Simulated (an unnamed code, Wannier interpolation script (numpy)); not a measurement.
# 2H CrF2 monolayer: intrinsic Hall effects, part 2 of 3

How large a transverse current does the Berry curvature of 2H CrF2 monolayer drive, and how does it follow the filling?

unnamed code; PBE, plane waves, spinors with spin–orbit coupling; Wannier interpolation.

So far. Step 5 (Topological invariants): The lowest 28 bands and the next ones touch, or come too close for this mesh to tell, so no index of the whole zone is read. Step 6 (The Wannier set): The run wrote the overlaps, projections and energies for the next step.

## 7. Berry-phase sums

Level of this step: Wannier interpolation of PBE plane-wave DFT on spinors with spin-orbit coupling, norm-conserving fully relativistic potentials; rigid bands, intrinsic parts; majority spin along the axis (Wannier interpolation script (numpy)).

Now the model is summed over the zone. Several meshes show the convergence; the finer ones use the symmetry of the state to skip equivalent points.

A script picks the subspace from the projections, lowers the spread by a short descent, and takes spin and orbital operators from the orthonormalised projections. Pairs of states closer than 0.02 eV are damped in the spin and orbital sums (the key broadening serves the optics alone). Meshes are rounded to multiples of the Wannier mesh, and the results are averaged over the point group, which imposes its zeros and equalities. The tops of the windows are set anew from the energies on the Wannier mesh. The cell holds 15.5 Å along the normal, vacuum included. Logs give S/cm of that cell; tables and results give the sheet's conductance, and components with a current or field along the normal have no meaning. The axis is that of the majority spin, which the programs print as a positive magnetization.

File berry.in:

```
seed = w
model = projections
fermi_energy = -0.92375
temperature = 300
threads = 4
electrons = 20
moments = -0.000 0.000 1.836  -0.000 -0.000 0.225  -0.000 -0.000 0.225
meshes = 66 66 1  144 144 1  216 216 1
reduce_mesh = true
outer_window = -26.55 12.66
frozen_window = -26.55 1.56
subspace_iterations = 15
spread_steps = 150
start = atomic
broadening = 0.05
plane = -0.5 -0.5 -0.0  1 0 0  0 1 0
plane_points = 61
node_window = 0.2
node_mesh = 14
tight_binding_limit = true
bands_file = bands.tsv
path = 0 0 0  0.5 -0 0  0.33333333 0.33333333 0  0 0 0
check_window = 1.5
```

Run with:

```
python berry.py berry.in
```

The program printed:

```text
Wannier interpolation of Berry-phase quantities

 bands 54, functions 28, k-points 36 (6 6 1), neighbours 8
 states in the outer window: 40 to 45; frozen: 26 to 27
 subspace: Omega_I = 16.0264 A^2 after 15 iterations; least singular value of the projections 2.50e-01; spread descent 105 steps; share on the trial orbitals 0.9916
 total spread 18.6596 A^2
   n      centre (A)                     spread (A^2)
   1    0.0000    0.0206    7.7700     2.6474
   2    0.0000    0.1100    7.7700     1.9554
   3    0.0000    0.0001    7.7700     0.6353
   4    0.0000    0.0005    7.7700     0.7304
   5    0.0000    0.0120    7.7700     0.5488
   6    0.0000    0.0145    7.7700     0.6016
[...]
sums are averaged over 12 operations of the point group (6 with time reversal)
 Fermi level of the model for 20 electrons at 300 K: -0.9146 eV (+9 meV from the typed one)

 bands on the path within 1.5 eV of the Fermi level: miss against the run's own, r.m.s. 11.4 meV, largest 57 meV (520 levels)
 model ready after 5 s

 anomalous Hall conductivity at the Fermi level (S/cm)
   mesh            T = 0: yz          zx          xy    |  T: yz          zx          xy       seconds   points summed
   66   66    1          0.0         0.0        85.3  |         0.0         0.0       103.4       1.7      4356
  144  144    1          0.0         0.0        73.9  |         0.0         0.0       109.5       1.6      3924
  216  216    1          0.0         0.0        72.5  |         0.0         0.0       110.4       3.3      8460
 mesh 66 66 1: spin Hall z:xy x:yz y:zx     -10.1      -3.3       3.8; orbital     520.6    -111.1     292.8; Nernst   0.000   0.000   0.887
 mesh 144 144 1: spin Hall z:xy x:yz y:zx     -10.7      -3.3       3.7; orbital     519.8    -111.2     290.1; Nernst   0.000   0.000   0.941
 mesh 216 216 1: spin Hall z:xy x:yz y:zx     -10.7      -3.3       3.7; orbital     519.9    -111.2     290.1; Nernst   0.000   0.000   0.948
 without the off-diagonal position elements, mesh 144 144 1, at T:         0.0         0.0       109.8
 largest part removed by the averaging on the shifted mesh 66 66 1 (noise of model and mesh): ahc 0, shc 0, ohc 4

 at the Fermi level, T = 300 K: states below 20.000, density of states 3.864 /eV a cell
 anomalous Nernst conductivity yz zx xy (A/(m K)):     0.000     0.000     0.948
 plasma energies xx yy zz (eV):    1.230    1.230    0.000
 spin moment of the model (muB):    0.000    0.000    2.052
 orbital moment about the atoms (muB):   0.0000   0.0000  -0.0586
 spin Hall conductivity ((hbar/e) S/cm); rows current, columns field
   x         0.0        0.0        0.0
             0.0        0.0       -3.3
             0.0       -3.7        0.0
   y         0.0        0.0        3.3
             0.0        0.0        0.0
             3.7        0.0        0.0
   z         0.0      -10.7        0.0
            10.7        0.0        0.0
             0.0        0.0        0.0
 orbital (atom-centred) Hall conductivity ((hbar/e) S/cm); rows current, columns field
   x         0.0        0.0        0.0
             0.0        0.0     -111.2
             0.0     -290.1        0.0
   y         0.0        0.0      111.2
             0.0        0.0        0.0
           290.1        0.0        0.0
   z         0.0      519.9        0.0
          -519.9        0.0        0.0
             0.0        0.0        0.0
[...]
curvature map on 61 x 61 points: largest |Omega| x y z (A^2)        0.0        0.0       32.0

 touching points of neighbouring bands within 0.2 eV: 14 found (1 s; the search isn't exhaustive)
    k (fractional)              lower band  E-EF (eV)  Chern number
   0.1795   0.1948   0.0000       20      -0.052 line or unresolved
   0.2025   0.1718   0.0000       20      -0.052 line or unresolved
   0.2686   0.1046   0.0000       20      -0.050 line or unresolved
  -0.3542   0.0150   0.0000       20      -0.053 line or unresolved
   0.0127  -0.3529   0.0000       20      -0.053 line or unresolved
   0.1000   0.2730   0.0000       20      -0.050 line or unresolved
  -0.1874  -0.1551   0.0000       20      -0.119 line or unresolved
  -0.1552  -0.1877   0.0000       20      -0.118 line or unresolved
  -0.2863  -0.0619   0.0000       20      -0.090 line or unresolved
  -0.0607  -0.2877   0.0000       20      -0.089 line or unresolved
  -0.3185   0.3496   0.0000       20      -0.072 line or unresolved
   0.3483  -0.3320   0.0000       20      -0.065 line or unresolved
  -0.0117   0.3476   0.0000       20      -0.063 line or unresolved
   0.3482  -0.0157   0.0000       20      -0.065 line or unresolved

 done after 15 s
```

Elapsed: 15 s, on 4 threads of Arm Neoverse V1, shared host; peak memory 0.15 GiB; 39 s of CPU time.

The model follows the run's bands within 1.5 eV of the Fermi energy to 11 meV r.m.s. and 57 meV at worst, inside the 50 and 400 meV that were set as limits.

Wannier model against the run's bands. Electronic bands along the path, in eV, zero at the Fermi level of the self-consistent run; # counts the bands kept:

```
          point     #8     #9    #10    #11    #12    #13   #14   #15
              Γ  -5.59  -1.82  -0.72  -0.67  -0.16  -0.09  0.07  1.05
0.47 of the way  -5.65  -2.16  -0.51  -0.37  -0.36  -0.17  0.21  1.47
              M  -5.71  -2.21  -0.65  -0.22   0.07   0.19  0.52  1.73
0.47 of the way  -5.72  -2.00  -0.45  -0.41   0.16   0.21  0.51  1.84
              K  -5.77  -1.68  -0.82  -0.19   0.26   0.29  0.50  1.70
0.47 of the way  -5.62  -2.20  -0.52  -0.47  -0.09  -0.07  0.33  1.47
              Γ  -5.59  -1.82  -0.72  -0.67  -0.16  -0.09  0.07  1.05
```

The same for DFT:

```
point     #8     #9    #10    #11    #12    #13   #14   #15
    Γ  -5.59  -1.82  -0.72  -0.67  -0.16  -0.09  0.07  1.05
    M  -5.71  -2.21  -0.65  -0.22   0.07   0.19  0.52  1.73
    K  -5.77  -1.68  -0.82  -0.19   0.26   0.29  0.50  1.70
    Γ  -5.59  -1.82  -0.72  -0.67  -0.16  -0.09  0.07  1.05
```

On the meshes from coarse to fine the Hall conductance at 300 K reads 0.415, 0.439 and 0.443 e²/h. The last step changes it by under 1 %, so at the Fermi energy the sum has settled for this model.

On the meshes from coarse to fine the spin Hall component z:xy at 300 K reads -0.041, -0.043 and -0.043 (hbar/e) e²/h. The value is small.

T = 300 K, mesh [216, 216, 1]. The anomalous Hall conductivity, xy by shift of the Fermi energy, zero at the neutral filling:

shift of the Fermi energy (eV), anomalous Hall conductivity, xy (e²/h) and a bar from the least value:
```
    -1.50      0.000 ########
    -1.40      0.000 ########
    -1.35      0.000 ########
    -1.25      0.000 ########
    -1.20      0.000 ########
    -1.10      0.000 ########
    -1.00      0.000 ########
    -0.95      0.000 ########
    -0.85      0.002 #########
    -0.75      0.031 ##########
    -0.70      0.115 #############
    -0.60      0.286 ####################
    -0.55      0.246 ###################
    -0.45      0.169 ################
    -0.35      0.116 #############
    -0.30      0.099 #############
    -0.20      0.118 #############
    -0.10      0.032 ##########
    -0.05      0.516 ##############################
     0.00      0.443 ###########################
     0.05      0.109 #############
     0.10     -0.017 ########
     0.20     -0.112 ####
     0.30     -0.087 #####
     0.35     -0.057 ######
     0.45     -0.023 ########
     0.55     -0.002 ########
     0.60     -0.001 ########
     0.70     -0.001 ########
     0.75     -0.001 ########
     0.85     -0.001 ########
     0.95     -0.001 ########
     1.00      0.000 ########
     1.10      0.015 #########
     1.20     -0.057 ######
     1.25     -0.126 ###
     1.35     -0.204 
     1.40     -0.173 #
     1.50     -0.083 #####
```

T = 300 K, mesh [216, 216, 1]. Anomalous Nernst conductivity, xy against shift of the Fermi energy, zero at the neutral filling:

```
shift of the Fermi energy (eV)  anomalous Nernst conductivity, xy (nA/K)
                         -1.50                                         0
                         -1.40                                         0
                         -1.35                                         0
                         -1.25                                         0
                         -1.20                                         0
                         -1.10                                         0
                         -1.00                                         0
                         -0.95                                    -0.002
                         -0.85                                    -0.023
                         -0.75                                    -0.284
                         -0.70                                    -0.623
                         -0.60                                     0.025
                         -0.55                                     0.247
                         -0.45                                     0.159
                         -0.35                                     0.124
                         -0.30                                     0.006
                         -0.20                                     0.699
                         -0.10                                     -1.97
                         -0.05                                     -1.36
                          0.00                                      1.47
                          0.05                                      1.20
                          0.10                                     0.479
                          0.20                                     0.118
                          0.30                                     -0.16
                          0.35                                    -0.138
                          0.45                                    -0.087
                          0.55                                    -0.017
                          0.60                                    -0.003
                          0.70                                         0
                          0.75                                         0
                          0.85                                         0
                          0.95                                    -0.003
                          1.00                                    -0.014
                          1.10                                     0.011
                          1.20                                     0.356
                          1.25                                     0.375
                          1.35                                    -0.057
                          1.40                                    -0.218
                          1.50                                    -0.275
```

Bands and moments of 0 K. Anomalous Nernst conductivity, xy against T:

```
T (K)  anomalous Nernst conductivity, xy (nA/K)
   50                                      1.35
  100                                      2.13
  150                                      2.27
  200                                      2.08
  300                                      1.47
  400                                     0.977
  500                                     0.676
```

T = 300 K, mesh [216, 216, 1]. Table of spin Hall conductivity, z:xy by shift of the Fermi energy, zero at the neutral filling:

```
shift of the Fermi energy (eV)  spin Hall conductivity, z:xy ((hbar/e) e²/h)
                         -1.50                                         0.001
                         -1.40                                         0.001
                         -1.30                                         0.001
                         -1.20                                         0.001
                         -1.10                                         0.001
                         -1.00                                         0.001
                         -0.90                                             0
                         -0.80                                        -0.003
                         -0.65                                        -0.117
                         -0.55                                        -0.139
                         -0.45                                        -0.115
                         -0.35                                         -0.12
                         -0.25                                        -0.115
                         -0.15                                         0.166
                         -0.05                                        -0.027
                          0.00                                        -0.043
                          0.05                                        -0.005
                          0.15                                          0.03
                          0.25                                         0.038
                          0.35                                         0.014
                          0.45                                         0.002
                          0.55                                        -0.001
                          0.65                                        -0.001
                          0.80                                        -0.001
                          0.90                                        -0.001
                          1.00                                        -0.001
                          1.10                                        -0.002
                          1.20                                        -0.027
                          1.30                                         -0.08
                          1.40                                        -0.078
                          1.50                                        -0.037
```

The orbital current is built from atom-centred L of all projected shells; its size, and at times its sign, hang on that choice and on the model.

T = 300 K, mesh [216, 216, 1]. Orbital Hall conductivity, z:xy against shift of the Fermi energy, zero at the neutral filling:

```
shift of the Fermi energy (eV)  orbital Hall conductivity, z:xy ((hbar/e) e²/h)
                         -1.50                                              0.6
                         -1.40                                              0.6
                         -1.35                                              0.6
                         -1.25                                              0.6
                         -1.20                                              0.6
                         -1.10                                              0.6
                         -1.00                                              0.6
                         -0.95                                              0.6
                         -0.85                                            0.576
                         -0.75                                            0.456
                         -0.70                                             0.56
                         -0.60                                             1.46
                         -0.55                                             1.65
                         -0.45                                             1.64
                         -0.35                                             1.44
                         -0.30                                             1.24
                         -0.20                                             1.01
                         -0.10                                             2.00
                         -0.05                                             2.15
                          0.00                                             2.08
                          0.05                                              1.9
                          0.10                                             1.82
                          0.20                                             1.85
                          0.30                                             1.73
                          0.35                                             1.55
                          0.45                                            0.944
                          0.55                                            0.177
                          0.60                                            0.097
                          0.70                                            0.082
                          0.75                                            0.081
                          0.85                                            0.081
                          0.95                                            0.083
                          1.00                                            0.091
                          1.10                                            0.201
                          1.20                                            0.467
                          1.25                                            0.686
                          1.35                                             1.21
                          1.40                                             1.37
                          1.50                                             1.58
```

Sign(Ω) log10(1 + |Ω|/Å²), Ω along z of the filled states over k along [1.0, 0.0, 0.0] and k along [0.0, 1.0, 0.0].

Values, 12 rows by 16 columns, each cell a mean:
```
-0.12  0.34  0.24 -0.09 -0.21  0.00  0.34  0.29 -0.37 -0.50 -0.14  0.24  0.26  0.00 -0.40 -0.47
-0.44 -0.31  0.12 -0.09 -0.34 -0.30 -0.01  0.10 -0.34 -0.46 -0.14  0.29  0.41  0.39  0.16 -0.27
 0.00 -0.16  0.22 -0.04 -0.34 -0.50 -0.42 -0.13  0.16 -0.01 -0.08  0.23  0.37  0.44  0.41  0.24
 0.13  0.17  0.50  0.44  0.21 -0.34 -0.63 -0.26  0.34  0.48  0.41  0.17  0.16  0.18  0.20  0.19
-0.32 -0.10  0.48  0.58  0.64  0.34 -0.85 -0.85  0.12  0.65  0.59  0.46 -0.02 -0.32 -0.39 -0.37
-0.40 -0.34  0.16  0.30  0.46  0.42 -0.71 -0.27 -0.35 -0.04  0.45  0.34  0.24 -0.22 -0.42 -0.42
 0.34  0.32  0.18 -0.15 -0.21 -0.32 -0.83 -0.52 -0.18 -0.47 -0.51 -0.31 -0.20 -0.09  0.26  0.32
 0.25  0.27  0.21 -0.02 -0.38 -0.51 -0.63 -0.70 -0.30 -0.13 -0.40 -0.55 -0.50 -0.38  0.05  0.21
-0.24 -0.26 -0.24 -0.22 -0.24 -0.35 -0.40 -0.18  0.42  0.65  0.50 -0.03 -0.36 -0.41 -0.23 -0.20
-0.29 -0.46 -0.49 -0.41 -0.28 -0.04  0.06 -0.06  0.23  0.50  0.57  0.42  0.12 -0.11  0.12 -0.08
 0.15 -0.22 -0.44 -0.46 -0.33  0.02  0.34  0.24 -0.12  0.08  0.33  0.36  0.14 -0.14  0.18  0.33
 0.37  0.29 -0.09 -0.31 -0.29  0.02  0.37  0.30 -0.37 -0.45 -0.12  0.14  0.00 -0.35 -0.44  0.06
```
Columns: k along [1.0, 0.0, 0.0] from -0.5 to 0.5; rows upwards: k along [0.0, 1.0, 0.0] from -0.5 to 0.5.

[end of part 2 of 3]

[Logs and program files are shortened in this print: banners, set-up blocks, solver, clock and traceback lines can be left out without a mark of their own.]

[Logs are printed without paths, hosts, clocks, repeated set-up lines and the standing remarks that a program may print on its own settings, such as how far it seeks lower states.]

[Hosts, paths, dates, database ids (printed as entryN), source tags and the programs' standing remarks are cut or masked in the printed files.]

[Where a cell is said to come from a database of computed structures, the database is the Materials Project.]

[Lattice constants of own cells that a recipe calls measured were typed without a cited source.]
